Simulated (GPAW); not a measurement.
# STM contrast on V2NOS MXene monolayer

What would a tunnelling microscope show on V2NOS MXene monolayer?

Method: GPAW, PAW setups; layer in a repeated cell with vacuum, relaxation of atoms and in-plane cell, in the first sound run; inputs show where later runs differ, in GPAW 26.7.0.

### 1. The starting structure

The cell holds 5 atoms: 1 S, 2 V, 1 N and 1 O. Its edges and angles: a = 2.941 Å, b = 2.941 Å, c = 21.180 Å, α = 90.0°, β = 90.0°, γ = 120.0°. Vacuum lies along c.

### 2. Relaxation

Forces are removed first; all later runs use this geometry.

File run.py:

```python
import json
import numpy as np
from ase import Atoms
from ase.filters import FrechetCellFilter
from ase.optimize import BFGS
from gpaw import GPAW, PW

slab = Atoms(
    ['S', 'V', 'N', 'V', 'O'],
    positions=[
        [-0.00000, 1.69779, 8.00000],
        [1.47033, 0.84889, 9.73432],
        [0.00000, 0.00000, 10.89462],
        [-0.00000, 1.69779, 12.05492],
        [1.47033, 0.84889, 13.18048]],
    cell=[[2.94065, 0.0, 0.0], [-1.47033, 2.54668, 0.0], [0.0, 0.0, 21.1805]],
    pbc=[True, True, True],
    magmoms=[0.0, 2.0, 0.0, 2.0, 0.0])

slab.calc = GPAW(mode=PW(600), xc='PBE', kpts={'size': (12, 12, 1), 'gamma': True},
                 occupations={'name': 'fermi-dirac', 'width': 0.05}, nbands='160%',
                 convergence={'density': 1e-05}, maxiter=200,
                 symmetry={'tolerance': 1e-3}, txt='slab.txt')
result = {}
# The in-plane cell is free; stress needs a cell that repeats along all three vectors
path = []
opt = BFGS(FrechetCellFilter(slab, mask=[1, 1, 0, 0, 0, 1]), maxstep=0.2)
opt.attach(lambda: path.append((slab.get_potential_energy(), slab.positions.tolist(), slab.get_forces().tolist())))
result['relaxed'] = bool(opt.run(fmax=0.02, steps=45))
result['path'] = path
result['cell'] = slab.cell.tolist()
print('in-plane lattice', slab.cell.cellpar().round(4)[[0, 1, 5]])
energy = slab.get_potential_energy()
fermi = slab.calc.get_fermi_level()
v = slab.calc.get_electrostatic_potential().mean((0, 1)) - fermi
n = slab.calc.get_pseudo_density().mean((0, 1))
L = slab.cell[2, 2]
z = np.arange(len(v)) * L / len(v)
low, high = slab.positions[:, 2].min(), slab.positions[:, 2].max()
below, above = np.interp([low - 5.8, high + 5.8], z, v)
slopes = [np.interp(x, z, np.gradient(v, z)) for x in (low - 5.8, high + 5.8)]
eps = np.array([[slab.calc.get_eigenvalues(k, s) for k in range(len(slab.calc.get_ibz_k_points()))]
                for s in range(slab.calc.get_number_of_spins())]) - fermi
top, bottom = eps[eps < 0].max(), eps[eps > 0].min()
dipole = slab.get_dipole_moment()[2]
print(f'energy {energy:.4f} eV, Fermi level {fermi:.4f} eV, dipole {dipole:.5f} e A')
print(f'potential 5.8 A off the faces, from the Fermi level: lower {below:.4f} eV, upper {above:.4f} eV')
print(f'slope of the potential there: lower {slopes[0]:.5f}, upper {slopes[1]:.5f} eV/A')
print(f'nearest levels on the mesh: {top:.4f} and {bottom:.4f} eV')
print('magnetic moment', round(slab.get_magnetic_moment(), 3))
result.update(energy=energy, fermi=fermi, dipole=dipole, below=below, above=above, slopes=slopes, edges=[top, bottom],
              z=z.tolist(), v=v.tolist(), n=n.tolist(), positions=slab.positions.tolist(),
              forces=slab.get_forces(apply_constraint=False).tolist(), moments=slab.get_magnetic_moments().tolist())
json.dump(result, open('result.json', 'w'))
```

On the command line:

```console
$ OMP_NUM_THREADS=1 OPENBLAS_NUM_THREADS=1 python run.py
```

Log:

```text
Step          Energy          fmax
BFGS:    0      -40.569536        1.957977
BFGS:    1      -40.659572        1.438574
BFGS:    2      -40.762882        0.405823
BFGS:    3      -40.767711        0.303744
BFGS:    4      -40.785013        0.366398
BFGS:    5      -40.794552        0.456060
BFGS:    6      -40.778846        1.526356
BFGS:    7      -40.815927        0.474193
BFGS:    8      -40.832461        0.218596
BFGS:    9      -40.836462        0.102439
BFGS:   10      -40.837532        0.060425
BFGS:   11      -40.837642        0.020590
BFGS:   12      -40.837658        0.016029
in-plane lattice [  2.9576   2.9576 120.0001]
energy -40.8258 eV, Fermi level -0.5591 eV, dipole -0.06937 e A
potential 5.8 A off the faces, from the Fermi level: lower 5.5842 eV, upper 5.9532 eV
slope of the potential there: lower -0.07805, upper -0.07800 eV/A
nearest levels on the mesh: -0.0024 and 0.0494 eV
magnetic moment -0.0
```

Wall time 49 min (1 thread of Arm Neoverse V2, shared host); peak memory 0.61 GiB.

Numbers from this step:

* dipole along the normal: -0.06937 e·Å
* levels nearest the Fermi level on the mesh: -0.002449, 0.04944 eV from the Fermi level
* sum of the site moments: 0 μB

The electrostatic potential energy of an electron (without an applied field's), less the Fermi level, planar mean oscillates, so the rows of the table below give means over windows of 0.5 Å about each position, cut where the curve ends. Its maxima inside the range that stand out by 2 % of the span (Å: eV): 8.91: -5.02, 10.41: -9.34, 11.30: -8.92, 12.62: -10.2. Its minima: 8.21: -22.4, 9.80: -18.1, 10.86: -15.5, 12.00: -18.2, 12.97: -12.5.

Electrostatic potential energy of an electron (without an applied field's), less the Fermi level, planar mean against z; means over each step:

```csv
z (Å),"electrostatic potential energy of an electron (without an applied field's), less the Fermi level, planar mean (eV)"
0.0,5.76
0.5,5.73
1.0,5.69
1.5,5.65
2.0,5.61
2.5,5.57
3.0,5.53
3.5,5.49
4.0,5.46
4.5,5.42
5.0,5.37
5.5,5.32
6.0,5.23
6.5,4.93
7.0,3.59
7.5,-2.49
8.0,-17.9
8.5,-13.7
9.0,-5.99
9.5,-13.9
10.0,-15.4
10.5,-10.6
11.0,-13.2
11.5,-10.8
12.0,-17.2
12.5,-12.1
13.0,-10.5
13.5,0.807
14.0,5.48
14.5,6.15
15.0,6.23
15.5,6.21
16.0,6.17
16.5,6.13
17.0,6.09
17.5,6.06
18.0,6.02
18.5,5.98
19.0,5.94
19.5,5.90
20.0,5.86
20.5,5.82
21.0,5.79
```

Pseudo valence density, planar mean against z:

```csv
z (Å),"pseudo valence density, planar mean (e/Å³)"
5,1.4e-4
6,0.00329
7,0.0850
8,0.455
9,0.446
10,1.55
11,0.791
12,1.99
13,0.984
14,0.0596
15,0.00132
16,4.0e-5
```

The relaxation lowered the energy of the cell by 0.270 eV (energies extrapolated to zero smearing; the optimiser's log prints free energies). The largest force left on a free atom is 0.016 eV/Å.

### 3. Plane waves, PBE

The work function is the vacuum plateau of the electrostatic potential less the Fermi level; a dipole layer lets the two faces have plateaus of their own.

This step: GPAW, PAW setups; slab in vacuum (GPAW 26.7.0).

The cell differs from the one that the last finished run ended in (c 21.180 → 20.852 Å).

File run.py:

```python
import json
import numpy as np
from ase import Atoms
from ase.dft.stm import STM
from gpaw import GPAW, PW

slab = Atoms(
    ['S', 'V', 'N', 'V', 'O'],
    positions=[
        [0.00000, 1.70757, 8.00000],
        [1.47880, 0.85378, 9.61857],
        [-0.00000, 0.00000, 10.72493],
        [0.00000, 1.70757, 11.86711],
        [1.47880, 0.85378, 12.85249]],
    cell=[[2.9576, 0.0, 0.0], [-1.4788, 2.56136, 0.0], [0.0, 0.0, 20.8525]],
    pbc=[True, True, False],
    magmoms=[0.0, 2.0, 0.0, 2.0, 0.0])

slab.calc = GPAW(mode=PW(500), xc='PBE', kpts={'size': (12, 12, 1), 'gamma': True},
                 occupations={'name': 'fermi-dirac', 'width': 0.05}, nbands='160%',
                 convergence={'density': 1e-05}, maxiter=200,
                 poissonsolver={'dipolelayer': 'xy'},
                 symmetry={'tolerance': 1e-3}, txt='slab.txt')
result = {}
energy = slab.get_potential_energy()
fermi = slab.calc.get_fermi_level()
v = slab.calc.get_electrostatic_potential().mean((0, 1)) - fermi
n = slab.calc.get_pseudo_density().mean((0, 1))
L = slab.cell[2, 2]
z = np.arange(len(v)) * L / len(v)
low, high = slab.positions[:, 2].min(), slab.positions[:, 2].max()
below, above = np.interp([low - 5.8, high + 5.8], z, v)
slopes = [np.interp(x, z, np.gradient(v, z)) for x in (low - 5.8, high + 5.8)]
eps = np.array([[slab.calc.get_eigenvalues(k, s) for k in range(len(slab.calc.get_ibz_k_points()))]
                for s in range(slab.calc.get_number_of_spins())]) - fermi
top, bottom = eps[eps < 0].max(), eps[eps > 0].min()
dipole = slab.get_dipole_moment()[2]
print(f'energy {energy:.4f} eV, Fermi level {fermi:.4f} eV, dipole {dipole:.5f} e A')
print(f'potential 5.8 A off the faces, from the Fermi level: lower {below:.4f} eV, upper {above:.4f} eV')
print(f'slope of the potential there: lower {slopes[0]:.5f}, upper {slopes[1]:.5f} eV/A')
print(f'nearest levels on the mesh: {top:.4f} and {bottom:.4f} eV')
print('magnetic moment', round(slab.get_magnetic_moment(), 3))
result.update(energy=energy, fermi=fermi, dipole=dipole, below=below, above=above, slopes=slopes, edges=[top, bottom],
              z=z.tolist(), v=v.tolist(), n=n.tolist(), positions=slab.positions.tolist(),
              forces=slab.get_forces(apply_constraint=False).tolist(), moments=slab.get_magnetic_moments().tolist())

# Images need the states of the whole zone, up to time reversal
slab.calc = slab.calc.fixed_density(symmetry={'point_group': False}, txt='states.txt', nbands='250%',
                                    convergence={'bands': 'CBM+1.8'})
stm = STM(slab)
result['stm'] = []
for bias in [-2.0, -1.0, 1.5]:
    height = high + 3.0
    current = stm.get_averaged_current(bias, height)
    x, y, h = stm.scan(bias, current)
    i, f = divmod(height / L * stm.ldos.shape[2], 1)
    I = abs((1 - f) * stm.ldos[:, :, int(i)] + f * stm.ldos[:, :, int(i) + 1])
    print(f'bias {bias} V: mean current at 3.0 A {current:.4e}, corrugation {np.ptp(h):.4f} A')
    result['stm'].append(dict(bias=bias, current=current, h=(h - high).tolist(), I=I.tolist()))
json.dump(result, open('result.json', 'w'))
```

Log:

```text
energy -40.0448 eV, Fermi level -0.4855 eV, dipole -0.04814 e A
potential 5.8 A off the faces, from the Fermi level: lower 5.2146 eV, upper 6.3598 eV
slope of the potential there: lower -0.00053, upper 0.00037 eV/A
nearest levels on the mesh: -0.0026 and 0.0514 eV
magnetic moment 0.001
bias -2.0 V: mean current at 3.0 A 8.2653e-06, corrugation 0.3586 A
bias -1.0 V: mean current at 3.0 A 4.1359e-06, corrugation 0.3209 A
bias 1.5 V: mean current at 3.0 A 2.0478e-05, corrugation 0.2888 A
```

It took 10 min on 1 thread; peak memory 1 GiB.

This step gave:

```yaml
dipole_along_the_normal: -0.04814 e·Å
levels_nearest_the_fermi_level_on_the_mesh: -0.002589, 0.05139 eV from the Fermi level
upper_work_function: 6.360 eV
lower_work_function: 5.215 eV
site_moments: 2.04e-5, -1.87e-4, -8.93e-6, 9.20e-4, -1.09e-6 μB
corrugation_minus_2: 0.3586 Å
corrugation_minus_1: 0.3209 Å
corrugation_1p5: 0.2888 Å
```

The electrostatic potential energy of an electron (without an applied field's), less the Fermi level, planar mean oscillates, so the rows of the table below give means over windows of 0.5 Å about each position, cut where the curve ends. Its maxima inside the range that stand out by 2 % of the span (Å: eV): 8.79: -5.00, 10.33: -9.43, 11.20: -8.87, 12.45: -10.2. Its minima: 8.01: -22.6, 9.65: -18.1, 10.72: -15.7, 11.87: -18.3, 12.74: -12.3.

Electrostatic potential energy of an electron (without an applied field's), less the Fermi level, planar mean against z; means over each step:

```csv
z (Å),"electrostatic potential energy of an electron (without an applied field's), less the Fermi level, planar mean (eV)"
0.0,5.58
0.5,5.25
1.0,5.22
1.5,5.21
2.0,5.21
2.5,5.21
3.0,5.21
3.5,5.21
4.0,5.21
4.5,5.21
5.0,5.21
5.5,5.19
6.0,5.10
6.5,4.65
7.0,2.45
7.5,-6.89
8.0,-20.0
8.5,-9.26
9.0,-7.50
9.5,-16.3
10.0,-12.9
10.5,-12.2
11.0,-11.4
11.5,-13.2
12.0,-16.5
12.5,-11.1
13.0,-7.69
13.5,3.31
14.0,5.90
14.5,6.28
15.0,6.34
15.5,6.36
16.0,6.36
16.5,6.36
17.0,6.36
17.5,6.36
18.0,6.36
18.5,6.36
19.0,6.36
19.5,6.36
20.0,6.36
20.5,6.24
```

The pseudo valence density, planar mean by z:

```csv
z (Å),"pseudo valence density, planar mean (e/Å³)"
4.5,5.4e-5
5.0,2.4e-4
5.5,0.00120
6.0,0.00572
6.5,0.0295
7.0,0.138
7.5,0.410
8.0,0.453
8.5,0.525
9.0,0.532
9.5,1.77
10.0,1.07
10.5,0.765
11.0,0.743
11.5,1.11
12.0,1.82
12.5,0.891
13.0,0.872
13.5,0.215
14.0,0.0321
14.5,0.00455
15.0,7.6e-4
15.5,1.3e-4
```

Tip height over the top atom over a1 and a2. Sample bias -2 V, constant current at the mean current 3.0 Å over the top atom.

Values in Å, 16 rows by 16 columns:
```
2.93 2.94 2.95 2.96 2.96 2.96 2.98 3.00 3.00 2.98 2.96 2.96 2.96 2.95 2.94 2.93
2.94 2.95 2.95 2.94 2.92 2.92 2.94 2.95 2.94 2.92 2.92 2.94 2.95 2.95 2.94 2.93
2.98 2.96 2.94 2.91 2.91 2.91 2.90 2.90 2.91 2.91 2.91 2.94 2.96 2.98 3.00 3.00
3.01 2.96 2.92 2.91 2.90 2.87 2.84 2.87 2.90 2.91 2.92 2.96 3.01 3.04 3.05 3.04
3.02 2.96 2.92 2.91 2.87 2.81 2.81 2.87 2.91 2.92 2.96 3.02 3.05 3.06 3.06 3.05
3.03 2.98 2.94 2.90 2.84 2.81 2.84 2.90 2.94 2.98 3.03 3.06 3.07 3.06 3.07 3.06
3.04 3.00 2.95 2.90 2.87 2.87 2.90 2.95 3.00 3.04 3.08 3.09 3.09 3.09 3.09 3.08
3.05 3.00 2.94 2.91 2.90 2.91 2.94 3.00 3.05 3.09 3.12 3.13 3.13 3.13 3.12 3.09
3.04 2.98 2.92 2.91 2.91 2.92 2.98 3.04 3.09 3.13 3.15 3.16 3.16 3.15 3.13 3.09
3.03 2.96 2.92 2.91 2.92 2.96 3.03 3.08 3.12 3.15 3.16 3.17 3.16 3.15 3.12 3.08
3.02 2.96 2.94 2.94 2.96 3.02 3.06 3.09 3.13 3.16 3.17 3.17 3.16 3.13 3.09 3.06
3.01 2.96 2.95 2.96 3.01 3.05 3.07 3.09 3.13 3.16 3.16 3.16 3.13 3.09 3.07 3.05
2.98 2.95 2.95 2.98 3.04 3.06 3.06 3.09 3.13 3.15 3.15 3.13 3.09 3.06 3.06 3.04
2.94 2.94 2.94 3.00 3.05 3.06 3.07 3.09 3.12 3.13 3.12 3.09 3.07 3.06 3.05 3.00
2.93 2.93 2.93 3.00 3.04 3.05 3.06 3.08 3.09 3.09 3.08 3.06 3.05 3.04 3.00 2.93
2.93 2.93 2.94 2.98 3.01 3.02 3.03 3.04 3.05 3.04 3.03 3.02 3.01 2.98 2.94 2.93
```
Columns: a1 from 0 to 0.938; rows upwards: a2 from 0 to 0.938.

Local density of states summed over the bias window over a1 and a2. Sample bias -2 V, constant height 3.0 Å over the top atom.

Ten even steps from '_' (0.36 × 1e-5 arbitrary) to '@' (1.13 × 1e-5 arbitrary):
```
------======++++++++======------
==----------======----------====
++==--::::--::::--::::--==++****
**==--::::..__..::::--==**######
**==----..____..----==**##%%%%##
**++==::______::==++**%%%%%%%%%%
##++==::....::==++##%%%%%%%%%%%%
##++==--::--==++##@@@@@@@@@@@@@@
##++--::::--++##@@@@@@@@@@@@@@@@
**==--::--==**%%@@@@@@@@@@@@@@%%
**==----==**%%%%@@@@@@@@@@@@%%%%
**==--==**##%%%%@@@@@@@@@@%%%%##
++----++##%%%%%%@@@@@@@@%%%%%%##
==--==**##%%%%%%@@@@@@%%%%%%##**
----==**####%%%%@@@@%%%%####**==
----==++******######******++==--
```
Columns: a1 from 0 to 0.938; rows upwards: a2 from 0 to 0.938.

Tip height over the top atom over a1 and a2. Sample bias -1 V, constant current at the mean current 3.0 Å over the top atom.

Ten even steps from '_' (2.85 Å) to '@' (3.17 Å):
```
::::--------==++++==--------::::
::--::::::::------::::::::--::::
----::::::::::::::::::::----====
==--::::::..__..::::::--==++++++
++--::::..____..::::--++********
++==--::______::--==++**********
**++--::....::--++**############
**++--::::::--++**##%%%%%%%%%%##
**==::::::::==**##%%@@@@@@@@%%##
++--::::::--++##%%@@@@@@@@@@%%##
++--::::--++**##%%@@@@@@@@%%##**
==--::--==****##%%@@@@@@%%##****
--------++****##%%@@@@%%##****++
::::::==++****##%%%%%%##****++==
::::::==++****########****++==::
..::::--==++++******++++==--::::
```
Columns: a1 from 0 to 0.938; rows upwards: a2 from 0 to 0.938.

Local density of states summed over the bias window over a1 and a2. Sample bias -1 V, constant height 3.0 Å over the top atom.

Ten even steps from '0' (2.13 × 1e-6 arbitrary) to '9' (5.51 × 1e-6 arbitrary):
```
2233445665443322
3322334443322333
5322332233223555
6433210123346676
6433100133467887
6542000245688888
7642112467888888
8643234689999999
7533335799999999
6432346899999998
6422468899999988
6323678899999887
5335688899998886
3235788899988875
2235678899887653
1235666787666532
```
Columns: a1 from 0 to 0.938; rows upwards: a2 from 0 to 0.938.

(Continued in part 2 of 2.)

[Logs are printed without paths, hosts, clocks, repeated set-up lines and the standing remarks that a program may print on its own settings, such as how far it seeks lower states.]

[Hosts, paths, dates, database ids (printed as entryN), source tags and the programs' standing remarks are cut or masked in the printed files.]
